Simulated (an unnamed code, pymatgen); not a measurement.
# Simulating diffraction from ScTlAs2

Wanted: positions, intensities and indices of the lines of ScTlAs2. The structure is made up (other elements in a known structure type) and was relaxed with DFT (PBEsol) in that symmetry; it need not be stable.

Library: pymatgen 2026.9.24; kinematic powder neutron diffraction, constant wavelength, bound coherent scattering lengths of natural elements, Lorentz factor 1/(sin² θ cos θ), nuclear scattering alone.

## Run 1: neutrons of λ = 1.494 Å

Contents of run.py:

```python
from pymatgen.analysis.diffraction.neutron import NDCalculator
from pymatgen.core import Lattice, Structure

s = Structure.from_spacegroup(
    "P4/nmm", Lattice.tetragonal(3.97968, 10.7587),
    ["Tl", "As", "As", "Sc"],
    [[0, 0, 0],
     [0, 0, 0.5],
     [0.5, 0, 0.24862],
     [0.5, 0, 0.69484]], tol=1e-3)
print(s.composition.formula, "|", len(s), "sites | density %.3f g/cm^3" % s.density)
calc = NDCalculator(wavelength=1.494, debye_waller_factors={"Tl": 1.15, "As": 1.62, "Sc": 1.68})
pat = calc.get_pattern(s, two_theta_range=(10, 70))
from math import pi
print("  2theta        Q        d        I  hkl")
for tt, d, i, hkls in zip(pat.x, pat.d_hkls, pat.y, pat.hkls):
    if i >= 0.1:
        print(f"{tt:8.3f} {2 * pi / d:8.4f} {d:8.4f} {i:8.2f}  " + " ".join("(" + " ".join(map(str, h["hkl"])) + ")x%d" % h["multiplicity"] for h in hkls))
```

```console
$ python run.py
```

```text
Sc2 Tl2 As4 | 8 sites | density 7.780 g/cm^3
  2theta        Q        d        I  hkl
  23.090   1.6834   3.7325     5.82  (1 0 1)x8
  24.045   1.7520   3.5862     8.74  (0 0 3)x2
  27.005   1.9639   3.1993    10.82  (1 0 2)x8
  30.788   2.2328   2.8141     0.74  (1 1 0)x4
  31.851   2.3079   2.7225     5.05  (1 1 1)x8
  32.249   2.3360   2.6897    17.51  (0 0 4)x2
  34.865   2.5198   2.4935   100.00  (1 1 2)x8
  39.171   2.8195   2.2285    11.86  (1 0 4)x8
  39.440   2.8381   2.2139     4.95  (1 1 3)x8
  40.628   2.9200   2.1517     1.60  (0 0 5)x2
  44.099   3.1576   1.9898    36.31  (2 0 0)x4
  44.887   3.2112   1.9567     0.16  (2 0 1)x8
  45.186   3.2315   1.9444     2.70  (1 1 4)x8
  46.489   3.3195   1.8928     4.00  (1 0 5)x8
  49.239   3.5041   1.7931     2.74  (0 0 6)x2
  50.355   3.5783   1.7559     2.23  (2 1 1)x16
  50.849   3.6111   1.7400     7.52  (2 0 3)x8
  51.828   3.6759   1.7093     8.90  (1 1 5)x8
  52.475   3.7185   1.6897     5.29  (2 1 2)x16
  54.378   3.8433   1.6348     4.73  (1 0 6)x8
  55.676   3.9278   1.5997    22.41  (2 0 4)x8
  58.159   4.0881   1.5370     0.89  (0 0 7)x2
  59.205   4.1550   1.5122     8.77  (1 1 6)x8
  60.435   4.2332   1.4842     9.28  (2 1 4)x16
  61.504   4.3009   1.4609     2.46  (2 0 5)x8
  62.800   4.3823   1.4337     7.11  (1 0 7)x8
  64.133   4.4656   1.4070    16.39  (2 2 0)x4
  66.007   4.5815   1.3714     3.74  (2 1 5)x16
  67.255   4.6581   1.3489     0.57  (1 1 7)x8
  67.484   4.6721   1.3448     0.76  (0 0 8)x2
  68.220   4.7169   1.3321     5.60  (2 0 6)x8
  69.135   4.7723   1.3166     0.55  (3 0 1)x8
  69.543   4.7970   1.3098     3.96  (2 2 3)x8
```

Time and hardware: 1.6 s on 4 threads of Arm Neoverse V1 (shared host), peak memory 0.18 GiB.

33 lines are printed; the strongest is 112 at 34.87° (d = 2.494 Å).

## Run 2: neutrons of λ = 1.494 Å

Changes to run.py:

```diff
@@ -6 +6 @@
-    ["Tl", "As", "As", "Sc"],
+    [{"Tl": 0.6, "Sc": 0.4}, "As", "As", {"Sc": 0.6, "Tl": 0.4}],
```

```console
$ python run.py
```

```text
Sc2 Tl2 As4 | 8 sites | density 7.780 g/cm^3
  2theta        Q        d        I  hkl
  15.964   1.1680   5.3793     0.41  (0 0 2)x2
  23.090   1.6834   3.7325     3.13  (1 0 1)x8
  24.045   1.7520   3.5862     8.83  (0 0 3)x2
  27.005   1.9639   3.1993     8.42  (1 0 2)x8
  31.851   2.3079   2.7225     6.40  (1 1 1)x8
  32.249   2.3360   2.6897    18.75  (0 0 4)x2
  32.567   2.3584   2.6641     0.12  (1 0 3)x8
  34.865   2.5198   2.4935   100.00  (1 1 2)x8
  39.171   2.8195   2.2285     9.32  (1 0 4)x8
  39.440   2.8381   2.2139     2.35  (1 1 3)x8
  40.628   2.9200   2.1517     0.83  (0 0 5)x2
  44.099   3.1576   1.9898    35.61  (2 0 0)x4
  45.186   3.2315   1.9444     3.95  (1 1 4)x8
  46.489   3.3195   1.8928     3.73  (1 0 5)x8
  47.190   3.3667   1.8663     0.19  (2 0 2)x8
  49.239   3.5041   1.7931     2.93  (0 0 6)x2
  50.355   3.5783   1.7559     1.27  (2 1 1)x16
  50.849   3.6111   1.7400     7.58  (2 0 3)x8
  51.828   3.6759   1.7093     8.75  (1 1 5)x8
  52.475   3.7185   1.6897     4.21  (2 1 2)x16
  54.378   3.8433   1.6348     3.79  (1 0 6)x8
  55.676   3.9278   1.5997    23.78  (2 0 4)x8
  58.159   4.0881   1.5370     0.94  (0 0 7)x2
  59.205   4.1550   1.5122    10.55  (1 1 6)x8
  60.435   4.2332   1.4842     7.46  (2 1 4)x16
  61.504   4.3009   1.4609     1.33  (2 0 5)x8
  62.800   4.3823   1.4337     6.22  (1 0 7)x8
  64.133   4.4656   1.4070    16.08  (2 2 0)x4
  66.007   4.5815   1.3714     3.51  (2 1 5)x16
  67.255   4.6581   1.3489     0.21  (1 1 7)x8
  67.484   4.6721   1.3448     1.06  (0 0 8)x2
  68.220   4.7169   1.3321     5.92  (2 0 6)x8
  69.135   4.7723   1.3166     0.33  (3 0 1)x8
  69.543   4.7970   1.3098     3.98  (2 2 3)x8
```

Run time: 1.5 s on 4 threads of Arm Neoverse V1, with other jobs on the host, peak memory 0.18 GiB.

34 lines are printed; the strongest is 112 at 34.87° (d = 2.494 Å), with Sc on site 4 exchanged with Tl on site 1, x = 0.4.

**Reading.** The cell of run 1 is tetragonal, P4/nmm. In the true structure no condition holds for general hkl: the lattice is primitive. Further conditions: hk0: h+k=2n (conditions on zones mark glide planes, those on rows screw axes). Absences alone leave P4/n and P4/nmm; intensities must choose among them.

[Logs are printed without paths, hosts, clocks, repeated set-up lines and the standing remarks that a program may print on its own settings, such as how far it seeks lower states.]

[A formula made up here can match a known compound.]
